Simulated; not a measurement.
# F on Fe(110): change of the work function

Wanted: Δφ(θ) for F/Fe(110), starting from the longbridge site.

Main program and level: unnamed code; plane-wave DFT, PBE, built-in PAW, in the first sound run; inputs show where later runs differ.

**1. Set-up**

The cell holds 4 atoms: 4 Fe. Its edges and angles: a = 2.485 Å, b = 2.485 Å, c = 24.088 Å, α = 90.0°, β = 90.0°, γ = 70.5°. Vacuum lies along c.

As a file:

```cif
data_structure
_symmetry_space_group_name_H-M 'P 1'
_symmetry_Int_Tables_number 1
_cell_length_a 2.4855
_cell_length_b 2.4855
_cell_length_c 24.0882
_cell_angle_alpha 90.000
_cell_angle_beta 90.000
_cell_angle_gamma 70.529
_cell_volume 140.30
loop_
_atom_site_label
_atom_site_type_symbol
_atom_site_fract_x
_atom_site_fract_y
_atom_site_fract_z
_atom_site_occupancy
Fe1 Fe 0.00000 0.00000 0.37363 1
Fe2 Fe 0.50000 0.50000 0.45788 1
Fe3 Fe 0.00000 0.00000 0.54212 1
Fe4 Fe 0.50000 0.50000 0.62637 1
```

**2. The clean slab**

The bare slab comes first, as the zero from which every change is counted. The two lowest layers are held at bulk places and the upper ones relax. The dipole correction removes the false field that a one-sided slab makes across the periodic vacuum, so each face gets a flat vacuum level of its own.

Contents of input.yaml:

```yaml
crystal:
  lattice:
    - [2.029396462, -1.435, 0.0]
    - [2.029396462, 1.435, 0.0]
    - [0.0, 0.0, 24.088189386]
  atoms:
    - { symbol: Fe, position: [0.0, 0.0, 0.3736270857], spin: 2.5 }
    - { symbol: Fe, position: [0.5, 0.5, 0.4578756952], spin: 2.5 }
    - { symbol: Fe, position: [0.0, 0.0, 0.5421243048], spin: 2.5 }
    - { symbol: Fe, position: [0.5, 0.5, 0.6263729143], spin: 2.5 }
magnetization:
  spin_polarized: true
kpoints:
  mp_grid: { grid: [13, 13, 1] }
hamiltonian:
  xc: pbe
scf:
  occupations: { method: fermi_dirac, width: 0.1 }
  convergence: { dr2_threshold: 1.0e-08 }
efield:
  axis: 3
  dipole_correction: true
  ramp_position: 0.97
  ramp_width: 0.06
relax:
  f_tol: 0.02
  max_steps: 60
  constraints: [{ sites: [0, 1] }]
output:
  write_potential: true
  write_density: true
  volumetric_format: npy
```

The run is started by

```
$ dft run input.yaml --threads 4 --pin off --max-ram 12288MiB --backend cpu --events-out ev --progress --plain --runs-dir out
```

Numbers of over 12 decimals in the logs are rounded to 6 here.

The log of the run:

```text
Engine: dft, aarch64-unknown-linux-gnu
Pseudopotentials: kind: paw
Pseudopotential: Fe, paw, valence charge 16, recommended cutoff 420 eV (normal), Fe.paw
Functional definition: PBE
  parameter kappa = 0.804
  parameter beta = 0.066725
  exchange = pbe_x(kappa = kappa, mu = beta*pi^2/3)
  correlation = pbe_c(beta = beta)
Crystal: 4 atoms, lattice volume = 140.298 Å³
Basis set: ecut = 420 eV, 2715 PW (Γ), exchange–correlation on 36×36×324 points (8 copies of the dense FFT grid, shifted against one another)
Bands: 45, of which v1, the nominal top of the filled ones, is band 32 counted from 1 (31 counted from 0)
Symmetry: 4 space group operations
k-points: 49 of 169
Non-local potential: Fe, projectors of the file, l = 0: 3, l = 1: 2, l = 2: 3, l = 3: 1
PAW form: soft (Blöchl's): semilocal exchange-correlation on the pseudo side does not see the compensation charge
PAW one-centre angular grid: Fe, 590 points (default); XC on 64 Gauss nodes
Initial density: superposition of atomic densities (neutral atoms: chi_scale 0, normalization atom)
Starting moments: Σ|m| = 10 μB on 4 of 4 sites
Initial wavefunctions: pseudopotential atomic-orbital guess
Functional: x = pbe(κ = 0.804, μ = 0.219515), c = pbe(β = 0.066725)
SCF iter   1: F=—  HF=-17919.410135 eV  |F-HF|=—  |Δ(HF+E_count)|=         —  Δρ=4.19e-2 (↑1.53e-2 ↓4.19e-2)  dr2=8.41e0  dr2_m=4.93e-1  M=9.697 μB ∫|m|=9.801 μB  β_m=1.00  ethr=3.10e-3  p=0.000 e·Å  D=4.69e-13 V/Å  ΔV_dip=-0.00 eV  dr2_dipole=1.79e-11  V_vac-E_F(+/−)=7.54/7.54 eV  ⟨swp⟩=11.3  Hψ=23420  notcnv=0  defer=47
Mixer restart at iter 1: flushing history
efield: sawtooth ramp at fractional position 0.9700 (set: `efield.ramp_position`, or a place that a band, a saddle search or an elastic batch's reference lends), width 0.0600; the density the first Hamiltonian is built on has a dipole p = 0.000 e·Å; the dipole correction subtracts the counter field D = 4.69e-13 V/Å, which shifts the + side's vacuum level by -0.00 eV against the − side's; the planar-averaged density in the ramp window peaks in size at 7.9e-6 e/Å³
preconditioner: auto → LDOS  [metal: Δε(μ)=0.004 eV  Ē_g=6.680 eV  σ=0.100 eV  W_gap=0.01  n_scr=18 (ndim 8)  ℏωp=17.7 eV  f_vac=0.593  D(μ)=5.34/eV (n_scr^D=20)]
spin=Collinear: LDOS preconditioning applied to the charge; magnetization (m = ρ↑ − ρ↓) channel mixes plain (no charge-response kernel on spin).
SCF iter   2: F=—  HF=-17918.191032 eV  |F-HF|=—  |Δ(HF+E_count)|=    1.22e0  Δρ=1.23e-2 (↑1.23e-2 ↓9.12e-3)  dr2=9.47e-1  dr2_m=7.67e-2  M=9.717 μB ∫|m|=10.020 μB  β_m=0.34  ethr=3.10e-3  p=-0.000 e·Å  D=-7.11e-6 V/Å  ΔV_dip=0.00 eV  dr2_dipole=1.46e-5  V_vac-E_F(+/−)=6.44/6.44 eV  ⟨swp⟩=2.8  Hψ=8308  notcnv=0  defer=172
density mixer auto → msr1: a metal under ldos (density of states about μ 2.95 of a free-electron gas's, 18 screened modes)
SCF iter   3: F=—  HF=-17919.178567 eV  |F-HF|=—  |Δ(HF+E_count)|=   9.88e-1  Δρ=5.93e-3 (↑5.93e-3 ↓4.21e-3)  dr2=1.35e-1  dr2_m=1.61e-2  M=9.689 μB ∫|m|=10.055 μB  β_m=0.46  ethr=1.48e-3  p=-0.000 e·Å  D=-6.93e-5 V/Å  ΔV_dip=0.00 eV  dr2_dipole=2.73e-9  V_vac-E_F(+/−)=5.76/5.76 eV  ⟨swp⟩=2.9  Hψ=7252  notcnv=0  defer=173
SCF iter   4: F=—  HF=-17919.984858 eV  |F-HF|=—  |Δ(HF+E_count)|=         —  Δρ=1.00e-2 (↑1.00e-2 ↓5.98e-3)  dr2=3.30e-2  dr2_m=7.83e-2  M=10.043 μB ∫|m|=10.448 μB  β_m=0.46  ethr=2.11e-4  p=-0.000 e·Å  D=-5.53e-5 V/Å  ΔV_dip=0.00 eV  dr2_dipole=5.88e-7  V_vac-E_F(+/−)=5.13/5.13 eV  ⟨swp⟩=3.4  Hψ=9003  notcnv=0  defer=186
SCF iter   5: F=—  HF=-17920.154039 eV  |F-HF|=—  |Δ(HF+E_count)|=   1.69e-1  Δρ=5.16e-3 (↑5.16e-3 ↓3.63e-3)  dr2=8.81e-3  dr2_m=2.32e-2  M=10.069 μB ∫|m|=10.485 μB  β_m=0.73  ethr=5.16e-5  p=-0.000 e·Å  D=-4.52e-5 V/Å  ΔV_dip=0.00 eV  dr2_dipole=4.17e-6  V_vac-E_F(+/−)=4.90/4.90 eV  ⟨swp⟩=2.8  Hψ=9301  notcnv=0  defer=199
SCF iter   6: F=—  HF=-17920.183683 eV  |F-HF|=—  |Δ(HF+E_count)|=   2.96e-2  Δρ=2.28e-3 (↑2.28e-3 ↓8.06e-4)  dr2=8.68e-3  dr2_m=2.49e-3  M=10.156 μB ∫|m|=10.572 μB  β_m=0.72  ethr=1.38e-5  p=0.000 e·Å  D=2.36e-5 V/Å  ΔV_dip=-0.00 eV  dr2_dipole=2.35e-6  V_vac-E_F(+/−)=4.78/4.78 eV  ⟨swp⟩=3.1  Hψ=9570  notcnv=0  defer=198
SCF iter   7: F=—  HF=-17920.180853 eV  |F-HF|=—  |Δ(HF+E_count)|=   2.83e-3  Δρ=1.08e-3 (↑1.08e-3 ↓4.68e-4)  dr2=2.31e-3  dr2_m=1.81e-4  M=10.135 μB ∫|m|=10.556 μB  β_m=0.65  ethr=1.36e-5  p=-0.000 e·Å  D=-1.18e-5 V/Å  ΔV_dip=0.00 eV  dr2_dipole=7.23e-7  V_vac-E_F(+/−)=4.74/4.74 eV  ⟨swp⟩=2.2  Hψ=7599  notcnv=0  defer=196
SCF iter   8: F=—  HF=-17920.181798 eV  |F-HF|=—  |Δ(HF+E_count)|=   9.45e-4  Δρ=3.62e-4 (↑3.62e-4 ↓1.72e-4)  dr2=2.34e-4  dr2_m=3.39e-5  M=10.142 μB ∫|m|=10.563 μB  β_m=0.81  ethr=3.61e-6  p=-0.000 e·Å  D=-2.30e-6 V/Å  ΔV_dip=0.00 eV  dr2_dipole=1.31e-10  V_vac-E_F(+/−)=4.74/4.74 eV  ⟨swp⟩=2.1  Hψ=6302  notcnv=0  defer=193
SCF iter   9: F=—  HF=-17920.182119 eV  |F-HF|=—  |Δ(HF+E_count)|=   3.21e-4  Δρ=1.30e-4 (↑1.30e-4 ↓9.37e-5)  dr2=4.87e-5  dr2_m=4.79e-6  M=10.146 μB ∫|m|=10.566 μB  β_m=0.91  ethr=3.65e-7  p=-0.000 e·Å  D=-8.79e-6 V/Å  ΔV_dip=0.00 eV  dr2_dipole=3.30e-7  V_vac-E_F(+/−)=4.74/4.74 eV  ⟨swp⟩=3.3  Hψ=9174  notcnv=0  defer=193
SCF iter  10: F=—  HF=-17920.182137 eV  |F-HF|=—  |Δ(HF+E_count)|=   1.82e-5  Δρ=9.63e-5 (↑9.63e-5 ↓4.02e-5)  dr2=1.67e-5  dr2_m=3.98e-6  M=10.149 μB ∫|m|=10.568 μB  β_m=0.81  ethr=7.60e-8  p=0.000 e·Å  D=1.25e-5 V/Å  ΔV_dip=-0.00 eV  dr2_dipole=7.90e-7  V_vac-E_F(+/−)=4.75/4.75 eV  ⟨swp⟩=2.3  Hψ=7416  notcnv=0  defer=193
SCF iter  11: F=—  HF=-17920.182134 eV  |F-HF|=—  |Δ(HF+E_count)|=   3.41e-6  Δρ=3.77e-5 (↑3.77e-5 ↓2.20e-5)  dr2=3.74e-6  dr2_m=1.73e-7  M=10.149 μB ∫|m|=10.568 μB  β_m=0.68  ethr=2.60e-8  p=-0.000 e·Å  D=-9.70e-6 V/Å  ΔV_dip=0.00 eV  dr2_dipole=1.57e-7  V_vac-E_F(+/−)=4.75/4.75 eV  ⟨swp⟩=2.6  Hψ=7431  notcnv=0  defer=193
SCF iter  12: F=—  HF=-17920.182133 eV  |F-HF|=—  |Δ(HF+E_count)|=   8.14e-7  Δρ=1.17e-5 (↑1.17e-5 ↓6.79e-6)  dr2=4.84e-7  dr2_m=2.34e-8  M=10.149 μB ∫|m|=10.569 μB  β_m=0.61  ethr=5.84e-9  p=0.000 e·Å  D=2.39e-6 V/Å  ΔV_dip=-0.00 eV  dr2_dipole=4.18e-9  V_vac-E_F(+/−)=4.75/4.75 eV  ⟨swp⟩=2.3  Hψ=6613  notcnv=0  defer=193
SCF iter  13: F=—  HF=-17920.182133 eV  |F-HF|=—  |Δ(HF+E_count)|=   2.36e-8  Δρ=5.36e-6 (↑5.36e-6 ↓2.42e-6)  dr2=1.04e-7  dr2_m=9.49e-9  M=10.149 μB ∫|m|=10.569 μB  β_m=0.63  ethr=7.56e-10  p=-0.000 e·Å  D=-7.16e-7 V/Å  ΔV_dip=0.00 eV  dr2_dipole=9.85e-9  V_vac-E_F(+/−)=4.75/4.75 eV  ⟨swp⟩=3.0  Hψ=8157  notcnv=0  defer=193
[...]
SCF iter   3: F=—  HF=-17920.191302 eV  |F-HF|=—  |Δ(HF+E_count)|=   4.81e-4  Δρ=9.40e-4 (↑9.40e-4 ↓3.75e-4)  dr2=2.74e-3  dr2_m=4.47e-4  M=10.032 μB ∫|m|=10.439 μB  β_m=0.60  ethr=1.72e-5  p=0.002 e·Å  D=2.28e-3 V/Å  ΔV_dip=-0.05 eV  dr2_dipole=8.22e-4  V_vac-E_F(+/−)=4.69/4.74 eV  ⟨swp⟩=2.0  Hψ=5099  notcnv=0  defer=205
SCF iter   4: F=—  HF=-17920.192030 eV  |F-HF|=—  |Δ(HF+E_count)|=   7.27e-4  Δρ=5.95e-4 (↑5.95e-4 ↓3.54e-4)  dr2=1.53e-3  dr2_m=2.06e-4  M=10.027 μB ∫|m|=10.433 μB  β_m=0.52  ethr=4.27e-6  p=0.002 e·Å  D=2.08e-3 V/Å  ΔV_dip=-0.05 eV  dr2_dipole=5.65e-4  V_vac-E_F(+/−)=4.70/4.75 eV  ⟨swp⟩=2.0  Hψ=6201  notcnv=0  defer=203
SCF iter   5: F=—  HF=-17920.191922 eV  |F-HF|=—  |Δ(HF+E_count)|=   1.08e-4  Δρ=1.92e-4 (↑1.18e-4 ↓1.92e-4)  dr2=3.50e-4  dr2_m=2.37e-5  M=10.026 μB ∫|m|=10.431 μB  β_m=0.61  ethr=2.39e-6  p=0.001 e·Å  D=1.65e-3 V/Å  ΔV_dip=-0.04 eV  dr2_dipole=1.57e-4  V_vac-E_F(+/−)=4.71/4.75 eV  ⟨swp⟩=2.2  Hψ=5799  notcnv=0  defer=203
SCF iter   6: F=—  HF=-17920.191924 eV  |F-HF|=—  |Δ(HF+E_count)|=   1.98e-6  Δρ=1.37e-4 (↑1.37e-4 ↓7.50e-5)  dr2=7.44e-5  dr2_m=7.70e-6  M=10.027 μB ∫|m|=10.432 μB  β_m=0.58  ethr=5.47e-7  p=0.001 e·Å  D=1.36e-3 V/Å  ΔV_dip=-0.03 eV  dr2_dipole=2.63e-5  V_vac-E_F(+/−)=4.72/4.75 eV  ⟨swp⟩=1.7  Hψ=5233  notcnv=0  defer=203
SCF iter   7: F=—  HF=-17920.191917 eV  |F-HF|=—  |Δ(HF+E_count)|=   7.11e-6  Δρ=4.20e-5 (↑4.20e-5 ↓2.06e-5)  dr2=2.69e-6  dr2_m=7.91e-7  M=10.026 μB ∫|m|=10.431 μB  β_m=0.53  ethr=1.16e-7  p=0.001 e·Å  D=1.08e-3 V/Å  ΔV_dip=-0.03 eV  dr2_dipole=9.98e-8  V_vac-E_F(+/−)=4.72/4.75 eV  ⟨swp⟩=2.0  Hψ=5868  notcnv=0  defer=203
SCF iter   8: F=—  HF=-17920.191916 eV  |F-HF|=—  |Δ(HF+E_count)|=   1.46e-7  Δρ=1.66e-5 (↑1.66e-5 ↓1.09e-5)  dr2=6.42e-7  dr2_m=1.56e-7  M=10.026 μB ∫|m|=10.431 μB  β_m=0.55  ethr=4.21e-9  p=0.001 e·Å  D=9.89e-4 V/Å  ΔV_dip=-0.02 eV  dr2_dipole=1.84e-7  V_vac-E_F(+/−)=4.73/4.75 eV  ⟨swp⟩=3.2  Hψ=8208  notcnv=0  defer=203
SCF iter   9: F=—  HF=-17920.191917 eV  |F-HF|=—  |Δ(HF+E_count)|=   3.21e-7  Δρ=7.19e-6 (↑7.05e-6 ↓7.19e-6)  dr2=8.39e-7  dr2_m=4.36e-8  M=10.026 μB ∫|m|=10.431 μB  β_m=0.53  ethr=1.00e-9  p=0.001 e·Å  D=9.46e-4 V/Å  ΔV_dip=-0.02 eV  dr2_dipole=4.39e-7  V_vac-E_F(+/−)=4.73/4.75 eV  ⟨swp⟩=2.1  Hψ=6377  notcnv=0  defer=203
SCF iter  10: F=—  HF=-17920.191917 eV  |F-HF|=—  |Δ(HF+E_count)|=   1.62e-8  Δρ=4.22e-6 (↑4.22e-6 ↓2.15e-6)  dr2=3.29e-8  dr2_m=1.02e-8  M=10.026 μB ∫|m|=10.431 μB  β_m=0.51  ethr=1.00e-9  p=0.001 e·Å  D=8.73e-4 V/Å  ΔV_dip=-0.02 eV  dr2_dipole=3.26e-9  V_vac-E_F(+/−)=4.73/4.75 eV  ⟨swp⟩=1.9  Hψ=5345  notcnv=0  defer=203
SCF iter  11: F=—  HF=-17920.191917 eV  |F-HF|=—  |Δ(HF+E_count)|=   2.14e-8  Δρ=1.89e-6 (↑1.89e-6 ↓1.01e-6)  dr2=8.96e-9  dr2_m=1.06e-9  M=10.026 μB ∫|m|=10.431 μB  β_m=0.55  ethr=5.14e-11  p=0.001 e·Å  D=8.66e-4 V/Å  ΔV_dip=-0.02 eV  dr2_dipole=1.32e-10  V_vac-E_F(+/−)=4.73/4.75 eV  ⟨swp⟩=2.4  Hψ=6978  notcnv=0  defer=203
SCF iter  12: F=—  HF=-17920.191917 eV  |F-HF|=—  |Δ(HF+E_count)|=   9.64e-9  Δρ=8.64e-7 (↑5.55e-7 ↓8.64e-7)  dr2=1.36e-8  dr2_m=3.66e-10  M=10.026 μB ∫|m|=10.431 μB  β_m=0.50  ethr=1.40e-11  p=0.001 e·Å  D=8.60e-4 V/Å  ΔV_dip=-0.02 eV  dr2_dipole=2.09e-9  V_vac-E_F(+/−)=4.73/4.75 eV  ⟨swp⟩=2.3  Hψ=6674  notcnv=0  defer=203
SCF iter  13: F=-17920.191917 eV  HF=-17920.191917 eV  |F-HF|=2.66e-10  |Δ(HF+E_count)|=   1.55e-9  Δρ=4.03e-7 (↑2.82e-7 ↓4.03e-7)  dr2=1.88e-9  dr2_m=1.43e-11  M=10.026 μB ∫|m|=10.431 μB  ethr=1.40e-11  p=0.001 e·Å  D=8.61e-4 V/Å  ΔV_dip=-0.02 eV  dr2_dipole=3.40e-10  V_vac-E_F(+/−)=4.73/4.75 eV  ⟨swp⟩=7.3  Hψ=24176  notcnv=0
SCF 3 converged in 13 iterations: F = -17920.191917 eV  dr2 = 1.88e-9
relax step   3: F+E_penalty+E_count = -17920.19191681 eV  Δ(F+E_penalty+E_count) = -3.108e-3 eV  max|allowed force component| = 6.433e-3 eV/Å  Δτ_max = 0.0483 Å  (13 SCF iters, accepted)
NSCF: frozen V_eff on 49 k-points
the band table was solved once a step of the walk had ended and its energy, with any forces and stress, was formed, with the checks that follow a solve (25260 applications of the Hamiltonian). They found nothing against the state; the energy, forces and stress were not computed again (output.eigenvalues in the input reference)
solved again in the potential of the output density, not every published eigenvalue holds within its bar: in spin ↑, 24 eigenvalues moved, the lowest at band 43; the one that moved furthest (k=0, band 43), published at 8.310 eV, moved by -0.0035 eV, against a bar of 0.0032 eV; in spin ↓, 8 eigenvalues moved, the lowest at band 43; the one that moved furthest (k=0, band 43), published at 8.386 eV, moved by -0.0034 eV, [...]
WARN: The output density's exchange-correlation potential varies sharply where the density is thin. Do not read a vacuum level from v_tot or v_xc, or from such a field of the output density. On a cell that repeats whose density bears no net charge and no dipole along the vacuum's axis use v_es (v_loc + v_h of the components); under efield.dipole_correction with no amplitude use v_es + v_field, which holds any externa [...]
SCF converged after 13 iterations
Magnetization: 10.0258 μB (37.0129 up, 26.9871 down)
Absolute magnetization: 10.4312 μB (∫|ρ↑−ρ↓|, with the PAW one-centre terms)
Spin contamination: 0.1821 ħ² per cell (⟨S²⟩ above its minimum at these occupations)
Per-site moments (μB) at R_I (Å): [(2.656263, 1.025266), (2.397117, 1.017347), (2.356009, 1.004322), (2.609383, 1.004322)]
Free energy (F): -17920.191917 eV
Harris-Foulkes:  -17920.191917 eV  (|F-HF|=2.66e-10)
Internal energy: -17920.034691 eV  (E = F + TS)
E sigma→0 (E₀):  -17920.113304 eV
Entropy (-TS):   -0.157226 eV (-39.307 meV/atom)
Fermi energy:    2.942565 eV
Dipole field:    D = 0.000891 V/Å  (p = 0.000690 e·Å, saw-weighted, corrected)
Work function:   Φ+ = 4.7283 eV   Φ− = 4.7497 eV
Levels:          The Fermi level and band energies are counted from a zero that moves with the ramp; work functions are not
--- Per-component energies (eV) ---
  E_band       = -1837.014340
  E_kinetic    = 1395.230891
  E_local      = -124892.722855  (includes V_loc(G=0)·N_el)
  E_nonlocal   = 884.100557
  E_hartree    = 61291.650403
  E_xc         = -466.871251
  E_vxc        = -600.802693  (∫ρ·V_xc dr)
  E_paw        = -5471.653992  (= ΣΔE_a)
  E_vpaw       = -1206.124682  (= ΣTr[D̂ρ^β])
  E_aug_tail   = 0.003193  (compensation charges beyond the density's cutoff)
  E_efield     = 0.000000  (sawtooth field / dipole correction)
  E_vefield    = 0.001563  (∫n·V_field dr)
  E_ewald      = 49340.228364
  E_smearing   = -0.157226  (= −TS)
  E_closure    = -0.000000  (closes the sum)
  Σ components = -17920.191917   (vs F -17920.191917, Δ=0.00e0)
--- Forces (eV/Å), atoms counted from 1 ---
  atom   1  Fe     0.00000000     0.00000000     0.28828867
  atom   2  Fe     0.00000000     0.00000000    -0.28574593
  atom   3  Fe     0.00000000     0.00000000    -0.00643282
  atom   4  Fe     0.00000000     0.00000000     0.00387522
  max |Σ_I F_I| component: 1.49e-5 eV/Å
--- Band table (eV; the first three rows and the last of 98) ---
  k-point 0 ↑: bands = [... 28 lower, 1.3424, 1.6099, 1.7209, 1.7499, 1.7612, 1.7872, 1.7959, 1.8799, ... 9 higher]
  k-point 1 ↑: bands = [... 28 lower, 1.4070, 1.4596, 1.5882, 1.6545, 1.7538, 1.7627, 1.8002, 1.8653, ... 9 higher]
  k-point 2 ↑: bands = [... 28 lower, 1.1763, 1.3151, 1.5541, 1.5662, 1.7406, 1.7634, 1.7988, 1.8398, ... 9 higher]
  k-point 48 ↓: bands = [... 28 lower, 4.2650, 4.3730, 4.4758, 5.0084, 5.0848, 5.2405, 5.3605, 5.4232, ... 9 higher]
--- Relaxed structure (3 steps of the walk, 3 accepted, 0 SCFs on fresh bases) ---
  F+E_penalty+E_count = -17920.19191681 eV   max|allowed force component| = 6.433e-3 eV/Å
  atoms:
    - { symbol: Fe, position: [0.0, 0.0, 0.373627] }
    - { symbol: Fe, position: [0.5, 0.5, 0.457876] }
    - { symbol: Fe, position: [0.0, 0.0, 0.541146] }
    - { symbol: Fe, position: [0.5, 0.5, 0.622800] }
```

Run time: 61 s. Hardware: 4 threads of Arm Neoverse V2, shared host; peak memory 0.74 GiB.

Step by step:

```csv
step,energy less that of the first step (eV),largest force component (eV/Å)
1,0.0000,0.2690
2,-0.0067,0.1550
3,-0.0098,0.0064
```

The run keeps the 4 symmetry operations that it works with, so distortions that break them were not tested.

The atoms that moved most (Å):

```csv
atom,dx,dy,dz,length
Fe4,0.000,0.000,-0.086,0.086
Fe3,0.000,0.000,-0.024,0.024
```

The relaxed structure:

```xyz
4
Lattice="2.0294 -1.4350 0.0000 2.0294 1.4350 0.0000 0.0000 0.0000 24.0882" Properties=species:S:1:pos:R:3
Fe    0.0000    0.0000    9.0000
Fe    2.0294    0.0000   11.0294
Fe    0.0000    0.0000   13.0352
Fe    2.0294    0.0000   15.0021
```

Numbers from this step:

```yaml
energy_at_zero_smearing: -17920.1133 eV
total_moment: 10.03 μB
site_moments: 2.656, 2.397, 2.356, 2.609 μB
work_function_upper_face: 4.728 eV
work_function_lower_face: 4.750 eV
dipole_along_the_normal: 6.90e-4 e·Å
step_between_the_vacuum_levels: -0.02144 eV
```

Running mean over 2.029 Å of the planar mean; the ramp of the sawtooth is left out. Electron's electrostatic potential energy less the Fermi level against z:

```csv
z (Å),electron's electrostatic potential energy less the Fermi level (eV)
3.0,4.75
3.5,4.75
4.0,4.75
4.5,4.75
5.0,4.74
5.5,4.73
6.0,4.68
6.5,4.50
7.0,3.91
7.5,1.67
8.0,-3.19
8.5,-7.80
9.0,-9.41
9.5,-9.51
10.0,-9.48
10.5,-9.47
11.0,-9.48
11.5,-9.59
12.0,-9.68
12.5,-9.62
13.0,-9.56
13.5,-9.86
14.0,-10.1
14.5,-9.92
15.0,-9.49
15.5,-7.82
16.0,-3.21
16.5,1.67
17.0,3.88
17.5,4.48
18.0,4.66
18.5,4.71
19.0,4.72
19.5,4.73
20.0,4.73
20.5,4.73
21.0,4.73
```

Site moment by atom:

```csv
atom,site moment (μB)
Fe1,2.66
Fe2,2.40
Fe3,2.36
Fe4,2.61
```

The relaxation took 3 steps and lowered the energy by 0.0098 eV; the largest force on the free atoms ends at 0.0064 eV/Å.

The work function of the upper face is 4.73 eV.

(Continued in part 2 of 5.)

[Logs are printed without paths, hosts, clocks, repeated set-up lines and the standing remarks that a program may print on its own settings, such as how far it seeks lower states.]

[Hosts, paths, dates, database ids (printed as entryN), source tags and the programs' standing remarks are cut or masked in the printed files.]

[Maps of the electrostatic potential energy from the program leave out the sawtooth potential of an applied field or a dipole correction, so their vacuum need not be flat; planar profiles and work functions include it.]
